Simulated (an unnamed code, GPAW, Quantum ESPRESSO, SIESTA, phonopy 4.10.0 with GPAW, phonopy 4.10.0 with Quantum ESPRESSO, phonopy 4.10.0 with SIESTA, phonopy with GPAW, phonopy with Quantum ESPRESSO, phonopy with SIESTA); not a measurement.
# K3W (Fm-3m): frozen phonons in the unit cell

Is this structure of K3W (Fm-3m) stable at the zone centre, and do the programs agree?

Calculated with Quantum ESPRESSO 7.5; DFT LDA, scalar-relativistic, plane waves, JTH PAW pseudopotentials (first level).

This is a report of a sequence of runs, with most program output left out.

The structure was built from a prototype and need not be the compound's stable phase.

## Step 1: The starting structure

The structure is cubic, space group Fm-3m (No. 225). Conventional cell: a = 9.619 Å, b = 9.619 Å, c = 9.619 Å, α = 90.00°, β = 90.00°, γ = 90.00°. Nearest to W lie 8 K at 4.17 Å. K has 8 K at 4.17 Å nearest. Nearest to K lie 4 W at 4.17 Å and 4 K at 4.17 Å. Farther neighbours are not listed.

As a file:

```cif
data_structure
_symmetry_space_group_name_H-M 'P 1'
_symmetry_Int_Tables_number 1
_cell_length_a 6.8019
_cell_length_b 6.8019
_cell_length_c 6.8019
_cell_angle_alpha 60.000
_cell_angle_beta 60.000
_cell_angle_gamma 60.000
_cell_volume 222.53
loop_
_atom_site_label
_atom_site_type_symbol
_atom_site_fract_x
_atom_site_fract_y
_atom_site_fract_z
_atom_site_occupancy
W1 W 0.00000 0.00000 0.00000 1
K2 K 0.50000 0.50000 0.50000 1
K3 K 0.75000 0.75000 0.75000 1
K4 K 0.25000 0.25000 0.25000 1
```

## Step 2: A probe with smearing

A cheap run with smearing and empty bands tells whether the crystal has a gap, which sets the smearing width and the k meshes later on.

This step: DFT LDA, scalar-relativistic, plane waves, PAW; PAW set soft_1 (unnamed code).

Contents of input.yaml:

```yaml
crystal:
  lattice:
    - [-4.8097026, 0.0, 4.8097026]
    - [0.0, 4.8097026, 4.8097026]
    - [-4.8097026, 4.8097026, 0.0]
  atoms:
    - { symbol: W, position: [0.0, 0.0, 0.0] }
    - { symbol: K, position: [0.5, 0.5, 0.5] }
    - { symbol: K, position: [0.75, 0.75, 0.75] }
    - { symbol: K, position: [0.25, 0.25, 0.25] }
kpoints:
  mp_grid: { grid: [4, 4, 4] }
hamiltonian:
  xc: lda
  pseudopotentials: { kind: paw, paw: { folder: soft_1 }, xc_functional: pbe }
scf:
  occupations: { method: gaussian, width: 0.1 }
output:
  forces: true
  stress: true
  eigenvalues: true
```

Run with:

```console
$ dft run input.yaml --threads 4 --pin off --max-ram 9216MiB --backend cpu --events-out ev --progress --plain --runs-dir out
```

Run time: 1 s. Hardware: 4 threads of Arm Neoverse V1, shared host; peak memory 0.45 GiB.

Worked out from the results:

| Quantity | Value |
| --- | --- |
| pressure | -2.654 GPa |
| volume per atom | 55.63 Å³ |
| gap on the k-mesh | 0 eV |

No gap opens on this mesh, so smearing is kept; the start stands at -2.7 GPa.

## Step 3: Relaxing the cell, Quantum ESPRESSO LDA

A level has its own equilibrium cell, which is sought here; levels that aren't relaxed below take the first one's cell. Plane waves with JTH PAW potentials: the basis doesn't move with the atoms and converges with the cutoff.

This step: DFT LDA, scalar-relativistic, plane waves, JTH PAW pseudopotentials (Quantum ESPRESSO 7.5).

Contents of relax.py:

```python
import os
import numpy as np
from ase.io import read, write
from ase.calculators.espresso import Espresso, EspressoProfile
from ase.constraints import FixSymmetry
from ase.optimize import BFGS
from ase.filters import FrechetCellFilter

def calculator(label):
    return Espresso(profile=EspressoProfile(command='mpirun -n 4 pw.x -nk 4', pseudo_dir=os.path.abspath('pseudo')), directory=label,
                    pseudopotentials={'W': 'W.upf', 'K': 'K.upf'}, kpts=(8, 8, 8),
                    input_data=dict(ecutwfc=54.0, ecutrho=270.0, occupations='smearing', smearing='fd', degauss=0.00735, conv_thr=1e-10,
                                    mixing_beta=0.7, electron_maxstep=200, tprnfor=True, tstress=True, disk_io='none'))

atoms = read('POSCAR')
atoms.set_constraint(FixSymmetry(atoms, symprec=1e-3))
atoms.calc = calculator('relax')
opt = BFGS(FrechetCellFilter(atoms), trajectory='relax.traj')
if not opt.run(fmax=0.002, steps=80):
    raise RuntimeError('relaxation not converged')
print('cell', atoms.cell.cellpar().round(4), 'volume per atom', round(atoms.get_volume() / len(atoms), 4))
```

Contents of POSCAR:

```
W  K 
 1.0000000000000000
    -4.8097025999999996    0.0000000000000000    4.8097025999999996
     0.0000000000000000    4.8097025999999996    4.8097025999999996
    -4.8097025999999996    4.8097025999999996    0.0000000000000000
 W   K  
   1   3
Direct
 -0.0000000000000000  0.0000000000000000 -0.0000000000000000
  0.5000000000000001  0.5000000000000001  0.4999999999999999
  0.7500000000000000  0.7500000000000000  0.7500000000000000
  0.2500000000000001  0.2500000000000001  0.2499999999999999
```

Run with:

```console
$ python relax.py
```

The steps of the relaxation:

```
step  energy less that of the first step (eV)  volume (Å³)
   1                                   0.0000       222.53
   2                                  -0.0321       220.47
   3                                  -0.4990       189.76
   4                                  -0.8355       163.32
   5                                  -0.9859       140.57
   6                                  -0.9886       136.85
   7                                  -0.9887       137.39
```

```
     cell as run  before  after   change
           a (Å)   6.802  5.792  -14.8 %
           b (Å)   6.802  5.792  -14.8 %
           c (Å)   6.802  5.792  -14.8 %
volume (Å³/atom)   55.63  34.35  -38.3 %
```

Final coordinates:

```
CELL_PARAMETERS angstrom
-4.09554 0.00000 4.09554
0.00000 4.09554 4.09554
-4.09554 4.09554 0.00000
ATOMIC_POSITIONS crystal
W 0.00000 0.00000 0.00000
K 0.50000 0.50000 0.50000
K 0.75000 0.75000 0.75000
K 0.25000 0.25000 0.25000
```

Worked out from the results:

```yaml
volume_per_atom: 34.35 Å³
```

The cutoff is raised for this step, since the stress converges more slowly than the forces and a low one would shrink the cell.

## Step 4: Displaced cells, Quantum ESPRESSO LDA (own cell)

At the zone centre all cells move alike, so single atoms of the unit cell are moved, by 0.01 Å along the few directions that symmetry leaves unlike.

Contents of forces.py:

```python
import os
import numpy as np
from ase.io import read, write
from ase.calculators.espresso import Espresso, EspressoProfile
from glob import glob

def calculator(label):
    return Espresso(profile=EspressoProfile(command='mpirun -n 4 pw.x -nk 4', pseudo_dir=os.path.abspath('pseudo')), directory=label,
                    pseudopotentials={'W': 'W.upf', 'K': 'K.upf'}, kpts=(8, 8, 8),
                    input_data=dict(ecutwfc=40.0, ecutrho=200.0, occupations='smearing', smearing='fd', degauss=0.00735, conv_thr=1e-10,
                                    mixing_beta=0.7, electron_maxstep=200, tprnfor=True, tstress=False, disk_io='none'))

forces = []
for name in sorted(glob('POSCAR-*')):
    atoms = read(name, format='vasp')
    atoms.calc = calculator(name.replace('POSCAR', 'disp'))
    forces.append(atoms.get_forces())
    print(name, 'energy', round(atoms.get_potential_energy(), 6), 'eV  largest force', round(float(abs(forces[-1]).max()), 5), 'eV/A', flush=True)
np.save('forces.npy', np.array(forces))
```

Contents of POSCAR:

```
W  K 
 1.0000000000000000
    -4.0955443000000002    0.0000000000000000    4.0955443000000038
     0.0000000000000000    4.0955442999999994    4.0955442999999985
    -4.0955443000000002    4.0955443000000038    0.0000000000000000
 W   K  
   1   3
Direct
  0.0000000000000000  0.0000000000000000 -0.0000000000000000
  0.5000000000000000  0.5000000000000000  0.5000000000000001
  0.7500000000000001  0.7500000000000000  0.7500000000000000
  0.2500000000000000  0.2500000000000000  0.2500000000000001
```

Contents of displace.py:

```python
import phonopy
from phonopy.interface.calculator import read_crystal_structure, write_supercells_with_displacements

cell, info = read_crystal_structure('POSCAR', interface_mode='vasp')
ph = phonopy.Phonopy(cell, supercell_matrix=[1, 1, 1], primitive_matrix='P')
ph.generate_displacements(distance=0.01)
write_supercells_with_displacements('vasp', ph.supercell, ph.supercells_with_displacements)
ph.save('phonopy_disp.yaml')
print(len(ph.supercells_with_displacements), 'displaced supercells of', len(ph.supercell), 'atoms')
```

Run with:

```console
$ python displace.py
$ python forces.py
```

The largest force components lie between 0.0076 and 0.011 eV/Å. The forces are taken at 40 Ry, well under the cutoff of the relaxation, so they carry a larger basis error.

## Step 5: Force constants by phonopy, Quantum ESPRESSO LDA (own cell)

Forces over shifts give the constants, symmetry fills in the rest, and the drift of the forces is removed so that the acoustic modes vanish at Γ.

Contents of phonons.py:

```python
import numpy as np
import phonopy

ph = phonopy.load('phonopy_disp.yaml', produce_fc=False, is_nac=False)
f = np.load('forces.npy')
ph.forces = f - f.mean(axis=1, keepdims=True)
ph.produce_force_constants()
ph.symmetrize_force_constants()
ph.run_qpoints([[0, 0, 0]])
print('THz', np.round(ph.qpoints.frequencies[0], 3))
ph.set_irreps([0, 0, 0], degeneracy_tolerance=0.05)
ph.show_irreps()
```

Run with:

```console
$ python phonons.py
```

Numbers from this step:

```yaml
highest_optical_zone_centre_mode_no_lo_to_term: 117.2 cm⁻¹
lowest_optical_zone_centre_mode: 65.39 cm⁻¹
```

No LO-TO term; unit eigenvectors of the mass-weighted matrix. Modes at Γ, with each element's share of the kinetic energy:

```
mode  frequency (cm⁻¹)  symmetry  W %  K %
   1               0.0       T1u   61   39
   2               0.0       T1u   61   39
   3               0.0       T1u   61   39
   4              65.4       T1u   35   65
   5              65.4       T1u   35   65
   6              65.4       T1u   35   65
   7             111.5       T2g    0  100
   8             111.5       T2g    0  100
   9             111.5       T2g    0  100
  10             117.2       T1u    4   96
  11             117.2       T1u    4   96
  12             117.2       T1u    4   96
```

Displacements in mode 5 (65.4 cm⁻¹), the largest set to 1:
```
W1  -0.40  0.07 -0.08
K2   1.00 -0.18  0.20
K3   0.43 -0.08  0.09
K4   0.43 -0.08  0.09
```

Displacements in mode 12 (117.2 cm⁻¹), the largest set to 1:
```
W1  -0.10  0.07  0.15
K2  -0.67  0.50  1.00
K3   0.57 -0.42 -0.85
K4   0.57 -0.42 -0.85
```

The lowest optical mode at Γ lies at 65 cm⁻¹.

## Step 6: Forces on displaced atoms, GPAW LDA

Plane waves don't move with the atoms and converge with the cutoff; the PAW setups add fixed atomic parts.

This step: DFT LDA, scalar-relativistic, plane waves, GPAW PAW setups (GPAW 26.7.0).

Contents of forces.py:

```python
import os
import numpy as np
from ase.io import read, write
from gpaw import GPAW, PW, FermiDirac
from glob import glob
from ase.parallel import parprint, world

def calculator(label):
    return GPAW(mode=PW(500), xc='LDA', kpts={'size': (10, 10, 10), 'gamma': True}, occupations=FermiDirac(0.1),
                convergence={'forces': 1e-4, 'density': 1e-7}, maxiter=200, txt=label + '.txt')

forces = []
for name in sorted(glob('POSCAR-*')):
    atoms = read(name, format='vasp')
    atoms.calc = calculator(name.replace('POSCAR', 'disp'))
    forces.append(atoms.get_forces())
    parprint(name, 'energy', round(atoms.get_potential_energy(), 6), 'eV  largest force', round(float(abs(forces[-1]).max()), 5), 'eV/A', flush=True)
if world.rank == 0:
    np.save('forces.npy', np.array(forces))
```

POSCAR is that of step 4.

displace.py is that of step 4.

Run with:

```console
$ python displace.py
$ mpirun -n 4 gpaw python forces.py
```

Worked out from the results:

```yaml
net_force_left_over_by_displaced_cell: 0, 0, 0 eV/Å
```

The largest force components lie between 0.0075 and 0.011 eV/Å.

## Step 7: From forces to phonons, GPAW LDA

phonons.py is that of step 5.

Run with:

```console
$ python phonons.py
```

Worked out from the results:

```
highest optical zone-centre mode (no LO-TO term) : 116.9 cm⁻¹
lowest optical zone-centre mode                  : 65.16 cm⁻¹
```

No LO-TO term; unit eigenvectors of the mass-weighted matrix. The modes at Γ (shares of kinetic energy by element, %):

```
mode  frequency (cm⁻¹)  symmetry  W %  K %
   1               0.0       T1u   61   39
   2               0.0       T1u   61   39
   3               0.0       T1u   61   39
   4              65.2       T1u   35   65
   5              65.2       T1u   35   65
   6              65.2       T1u   35   65
   7             111.1       T2g    0  100
   8             111.1       T2g    0  100
   9             111.1       T2g    0  100
  10             116.9       T1u    4   96
  11             116.9       T1u    4   96
  12             116.9       T1u    4   96
```

The highest optical mode goes from 117.2 cm⁻¹ in the first level to 116.9 cm⁻¹ in the same cell.

## Step 8: Side by side: Quantum ESPRESSO LDA JTH PAW 40 (own cell) and GPAW LDA 500

Modes are matched by rank at each shared wavevector, so modes of unlike symmetry can be paired where their order differs.

Numbers from this step:

```
root-mean-square difference : 0.29 cm⁻¹
largest difference          : 0.33 cm⁻¹
```

Mode numbers are those of the first run; the acoustic modes at Γ are left out. Frequencies side by side, by row:

```
q (reciprocal lattice)  mode  Quantum ESPRESSO LDA JTH PAW 40 (own cell) (cm⁻¹)  GPAW LDA 500 (cm⁻¹)
                 0 0 0     4                                              65.39                65.16
                 0 0 0     5                                              65.39                65.16
                 0 0 0     6                                              65.39                65.16
                 0 0 0     7                                              111.5                111.1
                 0 0 0     8                                              111.5                111.1
                 0 0 0     9                                              111.5                111.1
                 0 0 0    10                                              117.2                116.9
                 0 0 0    11                                              117.2                116.9
                 0 0 0    12                                              117.2                116.9
```

The largest difference on the solved modes is 0.33 cm⁻¹, 0.28 % of the first level's highest frequency.

## Step 9: Displaced cells, SIESTA LDA DZP

Strictly confined atomic orbitals (DZP) keep the basis small; forces then carry an error of the basis and a ripple from the real-space grid.

This step: DFT LDA, numerical atomic orbitals (DZP), PseudoDojo norm-conserving pseudopotentials converted to PSML (SIESTA 5.4.2).

Contents of forces.py:

```python
import os
import numpy as np
from ase.io import read, write
from ase.units import Rydberg
from ase.calculators.siesta import Siesta
from ase.calculators.siesta.parameters import Species
from glob import glob

def calculator(label):
    return Siesta(label='siesta', directory=label, command='mpirun -n 4 siesta < PREFIX.fdf > PREFIX.out', xc='PW92', basis_set='DZP',
                  energy_shift=0.005 * Rydberg, mesh_cutoff=800 * Rydberg, spin='non-polarized', pseudo_path=os.path.abspath('pseudo'), symlink_pseudos=True,
                  species=[Species(symbol=e, basis_set='DZP', pseudopotential=e + '.psml') for e in ['W', 'K']],
                  fdf_arguments={'kgrid.MonkhorstPack': ['10 0 0 0.0', '0 10 0 0.0', '0 0 10 0.0'], 'SCF.DM.Tolerance': 1e-6, 'MaxSCFIterations': 200, 'SCF.MustConverge': True,
                                 'ElectronicTemperature': '0.1 eV', 'SCF.Mixer.Weight': 0.2, 'SCF.Mixer.History': 8, 'Diag.ParallelOverK': True,
                                 'Grid.CellSampling': ['0.5 0.5 0.0', '0.5 0.0 0.5', '0.0 0.5 0.5']})

forces = []
for name in sorted(glob('POSCAR-*')):
    atoms = read(name, format='vasp')
    atoms.calc = calculator(name.replace('POSCAR', 'disp'))
    forces.append(atoms.get_forces())
    print(name, 'energy', round(atoms.get_potential_energy(), 6), 'eV  largest force', round(float(abs(forces[-1]).max()), 5), 'eV/A', flush=True)
np.save('forces.npy', np.array(forces))
```

POSCAR is that of step 6.

displace.py is that of step 6.

Run with:

```console
$ python displace.py
$ python forces.py
```

Worked out from the results:

- net force left over, by displaced cell: 5.00e-4, 1.00e-5, 3.00e-5 eV/Å

The largest force components lie between 0.011 and 0.017 eV/Å.

## Step 10: Force constants by phonopy, SIESTA LDA DZP

phonons.py is that of step 7.

Run with:

```console
$ python phonons.py
```

Worked out from the results:

| Quantity | Value |
| --- | --- |
| highest optical zone-centre mode (no LO-TO term) | 140.3 cm⁻¹ |
| lowest optical zone-centre mode | 85.79 cm⁻¹ |

No LO-TO term; unit eigenvectors of the mass-weighted matrix. The modes at Γ (shares of kinetic energy by element, %):

```
mode  frequency (cm⁻¹)  symmetry  W %  K %
   1               0.0       T1u   61   39
   2               0.0       T1u   61   39
   3               0.0       T1u   61   39
   4              85.8       T1u   34   66
   5              85.8       T1u   34   66
   6              85.8       T1u   34   66
   7             130.8       T2g    0  100
   8             130.8       T2g    0  100
   9             130.8       T2g    0  100
  10             140.3       T1u    5   95
  11             140.3       T1u    5   95
  12             140.3       T1u    5   95
```

The highest optical mode goes from 117 cm⁻¹ in the first level to 140 cm⁻¹ in the same cell.

## Step 11: Side by side: Quantum ESPRESSO LDA JTH PAW 40 (own cell) and SIESTA LDA DZP

Worked out from the results:

```
root-mean-square difference : 21 cm⁻¹
largest difference          : 23.09 cm⁻¹
```

Optical modes, paired by symmetry label. Frequencies side by side, by row:

```
q (reciprocal lattice)  mode  Quantum ESPRESSO LDA JTH PAW 40 (own cell) (cm⁻¹)  SIESTA LDA DZP (cm⁻¹)
                 0 0 0     4                                              65.39                  85.79
                 0 0 0     5                                              65.39                  85.79
                 0 0 0     6                                              65.39                  85.79
                 0 0 0     7                                              111.5                  130.8
                 0 0 0     8                                              111.5                  130.8
                 0 0 0     9                                              111.5                  130.8
                 0 0 0    10                                              117.2                  140.3
                 0 0 0    11                                              117.2                  140.3
                 0 0 0    12                                              117.2                  140.3
```

The largest difference on the solved modes is 23.1 cm⁻¹, 20 % of the first level's highest frequency, on a mode that goes from 117 to 140 cm⁻¹. With one functional a miss of this size is no scatter between programs: it points to the atomic-orbital basis or the pseudopotentials of the second run.

## Step 12: The ladder

Results are set side by side.

Optical modes at the zone centre, no LO-TO term. Levels:

```
                                     level  volume (Å³/atom)  highest (cm⁻¹)  median (cm⁻¹)  lowest optical (cm⁻¹)  imaginary modes
Quantum ESPRESSO LDA JTH PAW 40 (own cell)             34.35           117.2          111.5                   65.4                0
                              GPAW LDA 500             34.35           116.9          111.1                   65.2                0
                            SIESTA LDA DZP             34.35           140.3          130.8                   85.8                0
```

The highest mode spans 116.9 to 140.3 cm⁻¹ over the rows.

## Step 13: Summary of results

| Item | Value |
| --- | --- |
| space group after relaxation | Fm-3m |
| highest and lowest optical mode, Quantum ESPRESSO LDA JTH PAW 40 (own cell) | 117 and 65 cm⁻¹ |
| highest and lowest optical mode, GPAW LDA 500 | 117 and 65 cm⁻¹ |
| highest and lowest optical mode, SIESTA LDA DZP | 140 and 86 cm⁻¹ |
| highest optical zone-centre mode (no LO-TO term) (first level) | 117.2 cm⁻¹ |

What this shows: With Quantum ESPRESSO LDA the optical modes of K3W at the zone centre run from 65 to 117 cm⁻¹, so it is stable at Γ. In the first level's cell, GPAW LDA 500 misses Quantum ESPRESSO LDA JTH PAW 40 by 0.25 %, and SIESTA LDA DZP, the farthest, misses it by 18 % of its highest frequency (root mean square). GPAW LDA 500 and SIESTA LDA DZP stand 18 % apart by the same measure. The levels ran on unlike k meshes (10×10×10 and 8×8×8), which enters the differences in a metal. Where modes are paired by rank, a crossing of modes can hide larger changes than these shares show. No row of the table has an imaginary mode at the zone centre; other wavevectors were not solved. These are harmonic frequencies at zero temperature: anharmonic shifts and linewidths and thermal expansion are left out. Spin-orbit coupling is left out, which can matter for the heavy elements here. In a metal the frequencies hang on the k mesh and the smearing, most of all near Kohn anomalies. The runs are without spin polarisation, although the cell has an odd electron count or an open d or f shell, so a magnetic state was not tested. The unnamed code's run uses PAW files made for PBE under another functional. The structure is a hypothetical one, built on a prototype. The electrons are smeared by 0.1 eV in the forces, which acts like an electron temperature; in a metal or semimetal, modes can move by several per cent with it and with the k mesh.

[Host names and launcher messages were left out of these logs when they were recorded.]

[Logs are printed without paths, hosts, clocks, repeated set-up lines and the standing remarks that a program may print on its own settings, such as how far it seeks lower states.]

[Hosts, paths, dates, database ids (printed as entryN), source tags and the programs' standing remarks are cut or masked in the printed files.]
